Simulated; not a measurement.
# The 1T-PtSe2 bilayer (AA) under a gate, part 2 of 4

How does the 1T-PtSe2 bilayer (AA) take up charge from its gate?

Plane-wave DFT, PBE-D3(BJ), built-in PAW (set soft_1); PAW set soft_1.

So far. Step 2 (Relaxation): The lattice constant a goes from 3.750 to 3.735 Å.

### 3. Gated layer, added electrons 0

The slab is cut off from its images along the normal. A charged sheet stands for each gate, the layer takes the opposite charge, and a barrier ahead of the sheet keeps electrons from leaking to it. The uncharged case sets the zero; a dense mesh is needed because few carriers fill a small part of the zone.

The cell differs from the one that the last finished run ended in (c 46.235 → 45.178 Å).

File input.yaml:

```yaml
crystal:
  lattice:
    - [3.7352880158, 0.0, 0.0]
    - [-1.8676440079, 3.2348543121, 0.0]
    - [0.0, 0.0, 45.1783853776]
  atoms:
    - { symbol: Se, position: [0.6666666667, 0.3333333333, 0.4161281959] }
    - { symbol: Pt, position: [0.0, 0.0, 0.445365766] }
    - { symbol: Se, position: [0.3333333333, 0.6666666667, 0.4738817277] }
    - { symbol: Se, position: [0.6666666667, 0.3333333333, 0.5261182723] }
    - { symbol: Pt, position: [0.0, 0.0, 0.554634234] }
    - { symbol: Se, position: [0.3333333333, 0.6666666667, 0.5838718041] }
  periodic: [true, true, false]
  symmetry: { detect: true }
kpoints:
  mp_grid: { grid: [42, 42, 1] }
  band_path:
    path: [[0, 0, 0], [0.5, 0, 0], [0.33333333, 0.33333333, 0], [0, 0, 0]]
    npoints: 16
hamiltonian:
  xc: pbe
  dispersion: d3bj
  pseudopotentials: { kind: paw, paw: { folder: soft_1 } }
scf:
  occupations: { method: fermi_dirac, width: 0.02585 }
  convergence: { dr2_threshold: 1.0e-10 }
output:
  forces: true
  eigenvalues: true
  dos: { projected: true, e_range: [-3, 3], de: 0.01 }
  write_potential: true
  write_density: true
  volumetric_format: npy
  elf: true
external_charges:
  - { charge: 0, barrier: 10, axis: 3, height: 29.878, sigma: 0.25 }
```

Started as:

```console
> dft run input.yaml --threads 4 --pin off --max-ram 16384MiB --backend cpu --events-out ev --progress --plain --runs-dir out
```

Numbers of over 12 decimals in the logs are rounded to 6 here.

Output:

```text
[...]
Crystal: 6 atoms, lattice volume = 545.896 Å³
Basis set: ecut = 420 eV, 10723 PW (Γ), exchange–correlation on 50×50×640 points (8 copies of the dense FFT grid, shifted against one another)
Bands: 60, of which v1, the nominal top of the filled ones, is band 50 counted from 1 (49 counted from 0)
Symmetry: 6 space group operations
k-points: 169 of 1764 (time reversal used)
[...]
SCF iter   1: F=—  HF=-46931.899278 eV  |F-HF|=—  |Δ(HF+E_count)|=         —  Δρ=3.77e-2  dr2=8.61e0  ethr=3.10e-3  ⟨swp⟩=17.2  Hψ=64495  notcnv=0  defer=2
[...]
SCF iter  20: F=-46930.347309 eV  HF=-46930.347309 eV  |F-HF|=1.60e-10  |Δ(HF+E_count)|=  2.91e-10  Δρ=2.61e-8  dr2=4.04e-11  ethr=1.00e-12  ⟨swp⟩=11.3  Hψ=64305  notcnv=0
SCF 1 converged in 20 iterations: F = -46930.347309 eV  dr2 = 4.04e-11
[...]
NSCF: frozen V_eff on 49 k-points
[...]
SCF converged after 20 iterations
an eigenvalue changed by more than its tolerance at an iteration that met the thresholds in force, so the SCF went on 2 times, its first undamped step at iteration 18: the last check found none over its tolerance
Free energy (F): -46930.347309 eV
[...]
Internal energy: -46930.347141 eV  (E = F + TS)
E sigma→0 (E₀):  -46930.347225 eV
Entropy (-TS):   -0.000168 eV (-0.028 meV/atom)
Fermi energy:    -4.650749 eV
[...]
--- Forces (eV/Å), atoms and charges each counted from 1 ---
  atom   1  Se     0.00000000    -0.00000000     0.00080509
  atom   2  Pt    -0.00000000     0.00000000    -0.00257461
  atom   3  Se    -0.00000000     0.00000000    -0.00131306
  atom   4  Se     0.00000000    -0.00000000     0.00122030
  atom   5  Pt     0.00000000    -0.00000000     0.00131980
  atom   6  Se    -0.00000000     0.00000000    -0.00811380
  external charge   1     0.00000000     0.00000000     0.00865612
  max |Σ_I F_I| component, the external charges' with the atoms': 1.64e-7 eV/Å
--- Band table (eV; the first three rows and the last of 169) ---
  k-point 0: bands = [... 46 lower, -6.0112, -5.6918, -5.6918, -5.0417, -3.1060, -3.1060, -2.5750, -2.5750, ... 6 higher]
  k-point 1: bands = [... 46 lower, -6.0104, -5.7017, -5.6904, -5.0063, -3.1524, -3.1180, -2.6214, -2.5821, ... 6 higher]
  k-point 2: bands = [... 46 lower, -6.0087, -5.7301, -5.6869, -4.9199, -3.2750, -3.1523, -2.7516, -2.6028, ... 6 higher]
  k-point 168: bands = [... 46 lower, -6.9710, -6.9709, -6.5273, -6.5269, -4.3455, -4.3449, -3.1892, -3.1889, ... 6 higher]
```

Wall time 8.2 min (4 threads of AMD EPYC 7R13 (Zen 3), shared host); peak memory 3.5 GiB.

Reading the cycles: dr2 is the Hartree energy of the density residual (eV), the measure of convergence; HF is the Harris–Foulkes estimate of the energy, which meets the free energy F at convergence.

Numbers from this step:

```
energy at zero smearing                                                             : -46930.3472 eV
gap along the path                                                                  : 0.2220 eV
smallest direct gap along the path                                                  : 0.7975 eV
gap, the smaller of path and mesh                                                   : 0.2118 eV
potential beyond the upper barrier and gate, less the barrier, from the Fermi level : 4.630 eV
```

Running mean over a fixed 2.7 Å (it still follows the layers) of the planar mean; beyond a gate it holds the 10 eV model barrier. The electron's electrostatic potential energy less the Fermi level by z:

z (Å), electron's electrostatic potential energy less the Fermi level (eV) and a bar from the least value:
```
        4        4.7 #################
        6        4.7 #################
        8        4.7 #################
       10        4.7 #################
       12        4.7 #################
       14        4.7 #################
       16        4.6 #################
       18        0.4 ###########
       20       -8.1 
       22       -2.1 ########
       24       -5.8 ###
       26       -6.3 ##
       28        2.9 ###############
       30       10.1 ########################
       32       14.6 ##############################
       34       14.6 ##############################
       36       14.6 ##############################
       38       14.6 ##############################
       40       14.6 ##############################
```

The density of states has structure finer than the step of the table below, so its rows give means over 0.2 eV, whole bins alone (the curve runs from -3 to 2.1 eV). Peaks (eV: height): -2.35: 10.9, -2.01: 11.3, -1.45: 9.91, -1.36: 9.18, 1.15: 8.11, 1.53: 8.41, 1.57: 8.16.

The density of states by energy, zero at the Fermi level of the run, which the smearing sets inside the gap; means over each step:

| energy (eV) | density of states (states/eV a cell) |
| --- | --- |
| -2.8 | 3.75 |
| -2.6 | 4.13 |
| -2.4 | 6.30 |
| -2.2 | 4.41 |
| -2.0 | 6.54 |
| -1.8 | 5.05 |
| -1.6 | 5.51 |
| -1.4 | 5.78 |
| -1.2 | 4.05 |
| -1.0 | 2.27 |
| -0.8 | 1.48 |
| -0.6 | 0.566 |
| -0.4 | 0.439 |
| -0.2 | 0.793 |
| 0.0 | 0.00418 |
| 0.2 | 2.39 |
| 0.4 | 4.15 |
| 0.6 | 2.71 |
| 0.8 | 4.47 |
| 1.0 | 4.45 |
| 1.2 | 5.72 |
| 1.4 | 5.66 |
| 1.6 | 6.12 |
| 1.8 | 3.15 |
| 2.0 | 1.05 |

Projected DOS per atom over height of the atomic layer and energy from the Fermi level. Layers: Se Pt Se Se Pt Se from below.

Values in states/eV, 22 rows by 6 columns, each cell a mean:
```
0.20 0.17 0.24 0.24 0.17 0.20
0.59 0.50 0.75 0.75 0.50 0.59
0.99 0.88 1.27 1.27 0.88 0.99
0.85 0.74 1.02 1.03 0.74 0.85
0.86 0.74 0.86 0.86 0.74 0.86
0.76 0.71 0.68 0.68 0.71 0.76
0.51 0.46 0.35 0.35 0.46 0.51
0.86 0.77 0.50 0.50 0.77 0.86
0.19 0.18 0.10 0.10 0.18 0.19
0.09 0.02 0.13 0.13 0.02 0.09
0.10 0.03 0.11 0.11 0.03 0.10
0.12 0.05 0.09 0.09 0.05 0.12
0.36 0.12 0.24 0.24 0.12 0.36
0.70 0.19 0.54 0.54 0.19 0.70
0.90 0.38 0.65 0.65 0.38 0.90
1.27 0.68 1.07 1.07 0.68 1.27
0.92 0.68 0.90 0.90 0.68 0.92
1.12 1.09 0.98 0.98 1.09 1.12
0.83 0.79 0.67 0.67 0.79 0.83
0.96 1.17 0.79 0.79 1.17 0.96
0.56 0.87 0.53 0.53 0.87 0.56
0.64 0.87 0.57 0.57 0.87 0.64
```
Columns: height of the atomic layer (Å) from 18.8 to 26.4 (not evenly spaced); rows upwards: energy from the Fermi level (eV) from -2.98 to 2.07.

The electronic bands at the labelled points (eV, zero at the Fermi level of the run, which the smearing sets inside the gap):

| point | band 47 | band 48 | band 49 | band 50 | band 51 | band 52 | band 53 | band 54 |
| --- | --- | --- | --- | --- | --- | --- | --- | --- |
| Γ | -1.36 | -1.04 | -1.04 | -0.39 | 1.54 | 1.54 | 2.08 | 2.08 |
| halfway | -1.72 | -1.47 | -1.34 | -0.86 | 0.11 | 1.08 | 1.24 | 1.78 |
| M | -3.02 | -2.87 | -2.75 | -1.81 | 0.96 | 1.17 | 1.54 | 1.99 |
| halfway | -2.68 | -2.36 | -2.06 | -1.67 | 0.64 | 0.81 | 1.12 | 1.75 |
| K | -2.32 | -2.32 | -1.88 | -1.88 | 0.31 | 0.31 | 1.46 | 1.46 |
| halfway | -1.73 | -1.58 | -1.50 | -0.84 | 0.45 | 0.76 | 0.79 | 1.66 |
| Γ | -1.36 | -1.04 | -1.04 | -0.39 | 1.54 | 1.54 | 2.08 | 2.08 |

Electrostatic potential energy in the ca plane at fractional y = 0.000, with atoms of Pt within 0.2 Å of it. With pseudopotentials it is smooth inside the atoms' cores, unlike the true potential.

Ten even steps from '0' (-70 eV) to '9' (0 eV), each cell a mean:
```
99999999999999999999972000589999999510027999
99999999999999999999986224799999999742258999
99999999999999999999998778899999999987789999
99999999999999999999999999989999998999999999
99999999999999999998889999988999988899998889
99999999999999999999889999988999988999998899
99999999999999999999999888999999999988899999
99999999999999999999997546899999999865578999
99999999999999999999984001699999999620037999
99999999999999999999971000489999998500016999
```
Columns run along c (16.0 Å, from fractional 0.25 to 0.61 of the cell; values clipped at the 3rd and 97th percentile), rows up along a (3.7 Å). Atoms in or near the plane, at fractional coordinates: Pt at (0.45, 0.00), Pt at (0.55, 0.00).

ELF in the ca plane at fractional y = 0.000, with atoms of Pt within 0.2 Å of it. It is the smooth field of the valence electrons, not physical close to the nuclei.

Ten even steps from '0' (0.00) to '9' (0.68), each cell a mean:
```
00000000000000000001357888642100024688875320
00000000000000000012345776443100134457754321
00000000000000001345654444565311356544445665
00000000000000024688885334688622588743357888
00000000000000136899986324789732698742258999
00000000000000125799985324788632688742358999
00000000000000012567775334677421467643346776
00000000000000000123444565444200234446644442
00000000000000000002346787542100123578864321
00000000000000000001368888742100024788886420
```
Columns run along c (16.0 Å, from fractional 0.25 to 0.61 of the cell), rows up along a (3.7 Å). Atoms in or near the plane, at fractional coordinates: Pt at (0.45, 0.00), Pt at (0.55, 0.00).

Valence density in the ca plane at fractional y = 0.000, with atoms of Pt within 0.2 Å of it. It is the smooth field of the valence electrons, not physical close to the nuclei.

Ten steps, logarithmic in the rise over the least value, from '0' (0 e/Å³) to '9' (11 e/Å³), each cell a mean:
```
00000000000000000001247998631000013589974210
00000000000000000001235776421100012467753210
00000000000000000011223444322111122334433211
00000000000000000012222222222211222222222221
00000000000000000112332222232211223222222322
00000000000000000112332222232211223222222221
00000000000000000012223333322111122333332221
00000000000000000001234665321100112356643211
00000000000000000001236898531000012579874210
00000000000000000001248999631000013689985210
```
Columns run along c (16.0 Å, from fractional 0.25 to 0.61 of the cell), rows up along a (3.7 Å). Atoms in or near the plane, at fractional coordinates: Pt at (0.45, 0.00), Pt at (0.55, 0.00).

The gap, the smaller of path and mesh, is 0.212 eV.

### 4. Gated layer, added electrons 1×10¹³ per cm²

input.yaml: that of step 3 with these lines changed.

```diff
@@ -14,2 +14,3 @@
   symmetry: { detect: true }
+total_charge: -0.012083
 kpoints:
@@ -29,3 +30,2 @@
   eigenvalues: true
-  dos: { projected: true, e_range: [-3, 3], de: 0.01 }
   write_potential: true
@@ -33,4 +33,4 @@
   volumetric_format: npy
-  elf: true
 external_charges:
   - { charge: 0, barrier: 10, axis: 3, height: 29.878, sigma: 0.25 }
+  - { charge: 0.012083, axis: 3, height: 31.378, sigma: 0.5 }
```

Output:

```text
[...]
Crystal: 6 atoms, lattice volume = 545.896 Å³
Basis set: ecut = 420 eV, 10723 PW (Γ), exchange–correlation on 50×50×640 points (8 copies of the dense FFT grid, shifted against one another)
Bands: 61, of which v1, the nominal top of the filled ones, is band 50 counted from 1 (49 counted from 0)
Symmetry: 6 space group operations
k-points: 169 of 1764 (time reversal used)
[...]
SCF iter   1: F=—  HF=-46931.943048 eV  |F-HF|=—  |Δ(HF+E_count)|=         —  Δρ=3.76e-2  dr2=8.57e0  ethr=3.10e-3  ⟨swp⟩=17.4  Hψ=69928  notcnv=0  defer=6
[...]
SCF iter  15: F=-46930.398582 eV  HF=-46930.398582 eV  |F-HF|=3.57e-10  |Δ(HF+E_count)|=   2.12e-9  Δρ=2.54e-8  dr2=1.11e-11  ethr=1.00e-12  ⟨swp⟩=10.3  Hψ=63664  notcnv=0
SCF 1 converged in 15 iterations: F = -46930.398582 eV  dr2 = 1.11e-11
[...]
SCF converged after 15 iterations
[...]
Free energy (F): -46930.398582 eV
[...]
Internal energy: -46930.397624 eV  (E = F + TS)
E sigma→0 (E₀):  -46930.398103 eV
Entropy (-TS):   -0.000958 eV (-0.160 meV/atom)
Fermi energy:    -4.219916 eV
[...]
--- Forces (eV/Å), atoms and charges each counted from 1 ---
  atom   1  Se     0.00000000    -0.00000000     0.00011983
  atom   2  Pt    -0.00000000     0.00000000    -0.00247514
  atom   3  Se    -0.00000000     0.00000000    -0.00079871
  atom   4  Se     0.00000000     0.00000000    -0.00415580
  atom   5  Pt     0.00000000    -0.00000000     0.00357953
  atom   6  Se    -0.00000000     0.00000000    -0.00492506
  external charge   1     0.00000000     0.00000000     0.00974808
  external charge   2     0.00000000     0.00000000    -0.00109268
  max |Σ_I F_I| component, the external charges' with the atoms': 4.69e-8 eV/Å
--- Band table (eV; the first three rows and the last of 169) ---
  k-point 0: bands = [... 46 lower, -5.6635, -5.3439, -5.3439, -4.6985, -2.7585, -2.7585, -2.2269, -2.2269, ... 7 higher]
  k-point 1: bands = [... 46 lower, -5.6627, -5.3540, -5.3425, -4.6626, -2.8050, -2.7705, -2.2732, -2.2339, ... 7 higher]
  k-point 2: bands = [... 46 lower, -5.6609, -5.3831, -5.3389, -4.5752, -2.9278, -2.8047, -2.4036, -2.2546, ... 7 higher]
  k-point 168: bands = [... 46 lower, -6.6225, -6.6215, -6.1854, -6.1743, -4.0051, -3.9940, -2.8451, -2.8410, ... 7 higher]
```

Wall time 6.6 min (4 threads); peak memory 3.6 GiB; 26 min of CPU time.

Numbers from this step:

```
energy at zero smearing                                                             : -46930.3981 eV
potential beyond the upper barrier and gate, less the barrier, from the Fermi level : 3.839 eV
```

Electronic bands along the path, in eV, zero at the Fermi level:

| point | band 47 | band 48 | band 49 | band 50 | band 51 | band 52 | band 53 | band 54 |
| --- | --- | --- | --- | --- | --- | --- | --- | --- |
| Γ | -1.44 | -1.12 | -1.12 | -0.48 | 1.46 | 1.46 | 1.99 | 1.99 |
| halfway | -1.81 | -1.55 | -1.42 | -0.95 | 0.02 | 1.00 | 1.15 | 1.70 |
| M | -3.10 | -2.95 | -2.83 | -1.89 | 0.88 | 1.09 | 1.45 | 1.91 |
| halfway | -2.76 | -2.45 | -2.14 | -1.75 | 0.55 | 0.73 | 1.03 | 1.67 |
| K | -2.40 | -2.40 | -1.97 | -1.95 | 0.21 | 0.23 | 1.37 | 1.38 |
| halfway | -1.81 | -1.67 | -1.59 | -0.92 | 0.36 | 0.67 | 0.70 | 1.58 |
| Γ | -1.44 | -1.12 | -1.12 | -0.48 | 1.46 | 1.46 | 1.99 | 1.99 |

Against the uncharged case this takes +0.79 V.

### 5. Gated layer, added electrons 3×10¹³ per cm²

input.yaml: that of step 4 with these lines changed.

```diff
@@ -14,3 +14,3 @@
   symmetry: { detect: true }
-total_charge: -0.012083
+total_charge: -0.036249
 kpoints:
@@ -35,2 +35,2 @@
   - { charge: 0, barrier: 10, axis: 3, height: 29.878, sigma: 0.25 }
-  - { charge: 0.012083, axis: 3, height: 31.378, sigma: 0.5 }
+  - { charge: 0.036249, axis: 3, height: 31.378, sigma: 0.5 }
```

Output:

```text
[...]
Crystal: 6 atoms, lattice volume = 545.896 Å³
Basis set: ecut = 420 eV, 10723 PW (Γ), exchange–correlation on 50×50×640 points (8 copies of the dense FFT grid, shifted against one another)
Bands: 61, of which v1, the nominal top of the filled ones, is band 50 counted from 1 (49 counted from 0)
Symmetry: 6 space group operations
k-points: 169 of 1764 (time reversal used)
[...]
--- Band table (eV; the first three rows and the last of 169) ---
  k-point 0: bands = [... 46 lower, -4.9765, -4.6533, -4.6533, -4.0189, -2.0711, -2.0711, -1.5362, -1.5362, ... 7 higher]
  k-point 1: bands = [... 46 lower, -4.9756, -4.6638, -4.6519, -3.9821, -2.1178, -2.0831, -1.5827, -1.5433, ... 7 higher]
  k-point 2: bands = [... 46 lower, -4.9738, -4.6939, -4.6483, -3.8926, -2.2412, -2.1173, -1.7132, -1.5640, ... 7 higher]
  k-point 168: bands = [... 46 lower, -5.9330, -5.9308, -5.5065, -5.4756, -3.3313, -3.2996, -2.1639, -2.1509, ... 7 higher]
[key lines of the parts left out:]
SCF converged after 13 iterations
Free energy (F): -46930.476393 eV
Fermi energy:    -3.497677 eV
```

Wall time 4.6 min (4 threads); peak memory 3.6 GiB; 18 min of CPU time.

Electronic bands along the path, in eV, zero at the Fermi level:

| point | band 47 | band 48 | band 49 | band 50 | band 51 | band 52 | band 53 | band 54 |
| --- | --- | --- | --- | --- | --- | --- | --- | --- |
| Γ | -1.48 | -1.16 | -1.16 | -0.52 | 1.43 | 1.43 | 1.96 | 1.96 |
| halfway | -1.84 | -1.59 | -1.45 | -0.99 | -0.02 | 0.96 | 1.11 | 1.67 |
| M | -3.14 | -2.99 | -2.86 | -1.93 | 0.84 | 1.05 | 1.42 | 1.88 |
| halfway | -2.80 | -2.49 | -2.18 | -1.78 | 0.52 | 0.69 | 1.00 | 1.63 |
| K | -2.44 | -2.43 | -2.01 | -1.98 | 0.17 | 0.20 | 1.33 | 1.35 |
| halfway | -1.85 | -1.71 | -1.62 | -0.96 | 0.32 | 0.62 | 0.68 | 1.55 |
| Γ | -1.48 | -1.16 | -1.16 | -0.52 | 1.43 | 1.43 | 1.96 | 1.96 |

Against the uncharged case this takes +2.23 V.

### 6. Gated layer, added electrons 6×10¹³ per cm²

input.yaml: that of step 5 with these lines changed.

```diff
@@ -14,3 +14,3 @@
   symmetry: { detect: true }
-total_charge: -0.036249
+total_charge: -0.072499
 kpoints:
@@ -35,2 +35,2 @@
   - { charge: 0, barrier: 10, axis: 3, height: 29.878, sigma: 0.25 }
-  - { charge: 0.036249, axis: 3, height: 31.378, sigma: 0.5 }
+  - { charge: 0.072499, axis: 3, height: 31.378, sigma: 0.5 }
```

Output:

```text
[...]
Crystal: 6 atoms, lattice volume = 545.896 Å³
Basis set: ecut = 420 eV, 10723 PW (Γ), exchange–correlation on 50×50×640 points (8 copies of the dense FFT grid, shifted against one another)
Bands: 61, of which v1, the nominal top of the filled ones, is band 50 counted from 1 (49 counted from 0)
Symmetry: 6 space group operations
k-points: 169 of 1764 (time reversal used)
[...]
--- Band table (eV; the first three rows and the last of 169) ---
  k-point 0: bands = [... 46 lower, -3.9679, -3.6332, -3.6332, -3.0187, -1.0605, -1.0605, -0.5170, -0.5170, ... 7 higher]
  k-point 1: bands = [... 46 lower, -3.9670, -3.6442, -3.6318, -2.9804, -1.1076, -1.0724, -0.5635, -0.5241, ... 7 higher]
  k-point 2: bands = [... 46 lower, -3.9649, -3.6753, -3.6282, -2.8878, -1.2321, -1.1066, -0.6943, -0.5449, ... 7 higher]
  k-point 168: bands = [... 46 lower, -4.9185, -4.9171, -4.5028, -4.4458, -2.3395, -2.2787, -1.1597, -1.1340, ... 7 higher]
[key lines of the parts left out:]
SCF converged after 13 iterations
Free energy (F): -46930.533895 eV
Fermi energy:    -2.459943 eV
```

The job ended after 5.7 min (4 threads; peak memory 3.6 GiB; 23 min of CPU time).

Against the uncharged case this takes +4.31 V.

(Part 2 of 4 ends here.)

[Logs are printed without paths, hosts, clocks, repeated set-up lines and the standing remarks that a program may print on its own settings, such as how far it seeks lower states.]

[Hosts, paths, dates, database ids (printed as entryN), source tags and the programs' standing remarks are cut or masked in the printed files.]

[Maps of the electrostatic potential energy from the program leave out the sawtooth potential of an applied field or a dipole correction, so their vacuum need not be flat; planar profiles and work functions include it.]
